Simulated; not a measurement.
# Zr2Ta in the C11b ordering: lattice stability ahead of a resistivity run, part 3 of 3

The plan: relax Zr2Ta in the C11b ordering, check its phonons, and, if the lattice is stable, compute its Eliashberg function and ρ(T).

DFT PBE, scalar-relativistic, plane waves, PAW.

So far, highest frequency, solved or plainly interpolated (cm⁻¹): step 5 (lattice stability: q 2×2×2, k 6×6×6) 162; step 6 (phonons: q 2×2×2, k 6×6×6) 162. The relaxed cell has a = 3.454, c = 10.691 Å (conventional setting).

The structure was built from a prototype and need not be the compound's stable phase.

### 7. Phonons: Fermi–Dirac smearing of 0.3 eV

The phonons are repeated on the same meshes with a wide Fermi–Dirac smearing, to see whether the soft mode comes from sharp features of the Fermi surface.

Contents of input.yaml:

```yaml
crystal:
  lattice:
    - [3.4539754947, 0.0, 0.0]
    - [0.0, 3.4539754947, 0.0]
    - [1.7269877474, 1.7269877474, 5.3455973136]
  atoms:
    - { symbol: Ta, position: [0.0, 0.0, 0.0] }
    - { symbol: Zr, position: [0.6556635065, 0.6556635065, 0.6886729871] }
    - { symbol: Zr, position: [0.3443364935, 0.3443364935, 0.3113270129] }
kpoints:
  mp_grid: { grid: [6, 6, 6] }
hamiltonian:
  xc: pbe
scf:
  occupations: { method: fermi_dirac, width: 0.3 }
output:
  eigenvalues: true
phonons:
  method: dfpt
  qmesh: [2, 2, 2]
  temperatures: { t_max: 1000, t_step: 50 }
  qpath:
    path:
      - [[0.0, 0.0, 0.0], [0.5, 0.5, 0.5], [0.5, 0.5, 0.75], [0.5, 0.0, 0.5], [0.0, 0.0, 0.0], [0.0, 0.0, 0.5], [0.44781376, 0.0, 0.72390688]]
      - [[0.55218624, 0.0, 0.27609312], [0.0, 0.0, 0.0]]
      - [[0.5, 0.5, 0.5], [0.55218624, 0.44781376, 0.5]]
      - [[0.44781376, 0.44781376, 0.94781376], [0.0, 0.0, 0.5]]
    npoints: 10
```

Started as:

```console
dft run input.yaml --threads 4 --pin off --max-ram 8192MiB --backend cpu --events-out ev --progress --plain --runs-dir out
```

Numbers of over 12 decimals in the logs are rounded to 6 here.

The program printed:

```text
band count auto-derived: 26 (N_el = 37.0; filled up to band 19; 23 by the electrons, moments and atoms)
[...]
Crystal: 3 atoms, lattice volume = 63.773 Å³
Basis set: ecut = 420 eV, 1225 PW (Γ), exchange–correlation on 80×80×80 points (8 copies of the dense FFT grid, shifted against one another)
Bands: 26, of which v1, the nominal top of the filled ones, is band 19 counted from 1 (18 counted from 0)
Symmetry: 16 space group operations
k-points: 30 of 216
[...]
SCF iter   1: F=—  HF=-18300.226813 eV  |F-HF|=—  |Δ(HF+E_count)|=         —  Δρ=6.05e-3  dr2=7.62e-2  ethr=1.77e-3  ⟨swp⟩=4.8  Hψ=2864  notcnv=0
[...]
SCF iter   8: F=-18300.218725 eV  HF=-18300.218725 eV  |F-HF|=3.64e-12  |Δ(HF+E_count)|=  1.09e-11  Δρ=6.39e-8  dr2=2.45e-12  ethr=1.00e-12  ⟨swp⟩=5.1  Hψ=3142  notcnv=0
SCF 1 converged in 8 iterations: F = -18300.218725 eV  dr2 = 2.45e-12
[...]
SCF converged after 8 iterations
Free energy (F): -18300.218725 eV
[...]
Internal energy: -18298.896891 eV  (E = F + TS)
E sigma→0 (E₀):  -18299.557808 eV
Entropy (-TS):   -1.321834 eV (-440.611 meV/atom)
Fermi energy:    15.329039 eV
[...]
--- Band table (eV; the first three rows and the last of 30) ---
  k-point 0: bands = [... 15 lower, 13.2585, 14.0027, 16.2065, 16.2065, 16.3378, 17.9901, 17.9901, 18.0017, ... 3 higher]
  k-point 1: bands = [... 15 lower, 12.9489, 14.4629, 16.1923, 16.1923, 16.4141, 17.1705, 17.1705, 18.5226, ... 3 higher]
  k-point 2: bands = [... 15 lower, 12.5252, 15.3657, 16.1845, 16.1845, 16.6065, 16.6317, 16.6317, 17.6269, ... 3 higher]
  k-point 29: bands = [... 15 lower, 14.1843, 14.3800, 14.4612, 14.8127, 16.1381, 16.8017, 18.9644, 19.3406, ... 3 higher]
[...]
ASR residual: 2.546e-3 → 0.000e0 eV/Å²; symmetrization residual: 1.464e-5 eV/Å²
  ASR residual per site (eV/Å²): 2.55e-3 2.29e-3 2.29e-3
  Γ frequencies (cm⁻¹): 0.00 0.00 0.00 138.12 143.29 143.29 145.61 145.61 175.80
--- Phonons (arbitrary-q DFPT): 4 irreducible q on the 2×2×2 mesh ---
[...]
interpolated dispersion: 94 rows × 9 modes
[...]
zero-point energy: 0.062987 eV/cell   skipped modes (ω ≤ 0): 3   left out of the sums: 6.94e-5 of the cell's modes: C_V's classical limit lies that fraction below 3 k_B per atom; for a crystal, a wire or a layer, F and S can be off by more, and a phonons.interpolated_qmesh denser along its periods is the remedy for the sampling
```

Elapsed: 34 s, on 4 threads of Intel Xeon Platinum 8375C at 2.90GHz (Ice Lake), shared host; peak memory 0.8 GiB; 2.1 min of CPU time.

This step gave:

```yaml
zero_point_energy: 0.06299 eV/cell
share_of_imaginary_modes_in_the_plain_interpolation_between_solved_wavevectors: 0
highest_frequency_solved_or_plainly_interpolated: 175.8 cm⁻¹
debye_temperature_second_moment: 223 K
```

Solved on the 2×2×2 mesh alone; all other wavevectors are interpolated. The phonon branches at the labelled points (cm⁻¹):

```tsv
point	branch 1	branch 2	branch 3	branch 4	branch 5	branch 6	branch 7	branch 8	branch 9
Γ	0	0	0	138	143	143	146	146	176
halfway	43	70	86	103	122	141	144	148	164
X	42	58	77	112	132	137	138	144	153
halfway	44	55	78	114	127	134	142	147	151
P	50	50	79	120	120	131	148	148	148
halfway	54	66	79	119	127	127	143	152	154
N	40	72	104	107	117	132	147	156	158
halfway	46	54	70	110	131	131	147	157	172
Γ	0	0	0	138	143	143	146	146	176
halfway	31	31	52	112	112	138	165	165	174
M	58	58	77	82	82	136	172	172	172
halfway	40	53	78	98	118	140	157	160	169
S	33	59	105	122	125	127	145	148	162
jump to S0	33	59	105	122	125	127	145	148	162
halfway	56	58	72	105	128	136	143	158	171
Γ	0	0	0	138	143	143	146	146	176
jump to X	42	58	77	112	132	137	138	144	153
halfway	43	58	77	112	132	136	137	145	153
R	48	58	74	112	132	134	138	147	153
jump to G	48	58	74	112	132	134	138	147	153
halfway	40	65	74	104	126	139	150	153	165
M	58	58	77	82	82	136	172	172	172
```

The phonon branches as a text plot (rows in cm⁻¹; labels by their first letter):

```
    172 |*****                 *************      *****       ***
    165 |     *               *       *   ********         *****
    157 |      *         *********   *      *   *****   ***  *
    150 | ***** *********** *   *****       *  *     ********
    143 |************ ****** ***  **        ****  ****** **  **
    136 |***    *****       **   *********** ** ***** *******  **
    128 |   *  * * *********  *** *  *        ****** * ******
    121 |  * ** **   **** ** *   *          * **    *        *
    114 |   *     ***    ** * *       *    * *     *   ****   *
    106 |    ***           *** **         * *   *          **
     99 |                  * *               *** **          * *
     92 |                 *            *  **    *             * *
     84 |     **         *              **  *                  **
     77 |    *    *****       *         *        **    *  ***
     70 |     ****     **********      * ***    * *     **   *  *
     62 |   **   **    *       *         *     * ***    *********
     55 |          ** ***     ***     * ******* *      *       *
     48 |  **  **   **   **     **     *   *       **  *  *   *
     40 |    **  ***       ***                 *           ***
     33 |  **                    **  **     *       **
     26 | *                                  **      *
     18 | **                      ** *               **
     11 | *                        **                 *
      4 |*                          *
         Γ         X P      N       Γ   M     S|S    ΓR|G       M
```

Lowest modes at the softest wavevector of the mesh. The modes at q = (0.500, 0.000, 0.500) (shares of kinetic energy by element, %):

```tsv
mode	frequency (cm⁻¹)	Ta %	Zr %
1	39.8	73	27
2	72.5	90	10
3	103.7	93	7
4	107.4	0	100
5	117.2	0	100
6	131.9	7	93
```

Displacements in mode 1 (39.8 cm⁻¹), the largest set to 1, in the home cell:
```
Ta1 0.53 0.00 1.00
Zr2 0.56 0.00 0.40
Zr3 0.56 0.00 0.40
```

Displacements in mode 6 (131.9 cm⁻¹), the largest set to 1, in the home cell:
```
Ta1  0.00 -0.28  0.00
Zr2  0.00 -1.00  0.00
Zr3  0.00 -1.00  0.00
```

Among the solved wavevectors the lowest mode, translations apart, is 39.8 cm⁻¹, so these are real on this k mesh.

Between step 5 and this run (occupations Fermi-Dirac and smearing width 0.3 eV) the value for the highest frequency, solved or plainly interpolated moves from 162 cm⁻¹ to 176 cm⁻¹ (+8 %).

### 8. Results

- phonon run of the rows without a label of their own: PBE, q 2×2×2, k 6×6×6
- softest mode on the q mesh: -61.8 cm⁻¹ at q = (0.5, 0.5, 0)
- highest frequency, solved or plainly interpolated: 162 cm⁻¹

The lattice is dynamically unstable at this level: a mode at q = (0.5, 0.5, 0) is imaginary, 61.8i cm⁻¹, so no harmonic coupling constant or resistivity is defined for this structure. These meshes are coarse, and single modes of a metal can move by tens of cm⁻¹ with the k mesh. Spin–orbit coupling, left out here, matters for Ta. The structure was built by hand as an ordered model, and its stability against other phases was not tested.

[Logs are printed without paths, hosts, clocks, repeated set-up lines and the standing remarks that a program may print on its own settings, such as how far it seeks lower states.]

[Hosts, paths, dates, database ids (printed as entryN), source tags and the programs' standing remarks are cut or masked in the printed files.]
